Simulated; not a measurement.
Entries from a set of simulations; values are calculated unless marked as measured.

**Molecular dynamics of generalised stacking fault on (110) of a LiCl-LiBr solid solution (56 atoms)**

The cell holds 56 atoms: 28 Li, 10 Br and 18 Cl. Cell: a = 7.448 Å, b = 5.266 Å, c = 26.269 Å, α = 90.0°, β = 89.3°, γ = 90.0°. It derives from LiCl and LiBr. rock-salt LiCl (a = 5.2663 A), cell with z along [110], 2 x 1 x 7 periods; the third cell vector is tilted by 0.083 of 1/2[1-10] and lengthened by 0.2 A, so the cell holds one fault; displaced by a Gaussian of 0.01 A; 10 of 28 Cl sites given to Br at random (lattice constant by Vegard's rule between LiCl and LiBr). The structure's axis is c.

```
method                                                       : Kohn-Sham DFT, PBE, PAW (set soft_2), plane waves
program                                                      : unnamed code
settings of one run                                          : cutoff 420 eV, 2×3×1 k-mesh, Fermi-Dirac occupations, smearing width 0.05 eV, threads 4, repeats 1×1×1
cost                                                         : 4 runs, 8.1 min in all on 4 threads of Arm Neoverse V2, shared host (the runs of this entry)
notes                                                        : The run spans 0.09 ps, too short for its means to be equilibrium values. The pressure of a single frame lacks the kinetic term, about 0.15 GPa here. The host structure and its lattice constant were typed by rule, without a check against the phase diagram.
mean temperature, second half                                : 206.3 K
temperature swing, second half                               : 25.39 K
slope of the conserved energy against time, by least squares : 0.0407 meV/atom/ps
free energy per atom                                         : -947.9997 eV/atom
density                                                      : 2.63 g/cm³
pressure                                                     : 1.247 GPa
r.m.s. force component                                       : 0.2467 eV/Å
spacing of highest filled and lowest empty level             : 4.991 eV
wall time of the 4 DFT runs                                  : 8.1 min
```

Over the second half of 86 fs the temperature averages 206 K, rising from about 176 to 239 K (means over the first and last quarter of that half). The conserved energy stays within 0.0071 meV/atom, peak to peak. The mean temperature of 206 K lies well off the 400 K of the input, so the thermostat hasn't yet brought the run to equilibrium.

[Logs are printed without paths, hosts, clocks, repeated set-up lines and the standing remarks that a program may print on its own settings, such as how far it seeks lower states.]

[Hosts, paths, dates, database ids (printed as entryN), source tags and the programs' standing remarks are cut or masked in the printed files.]
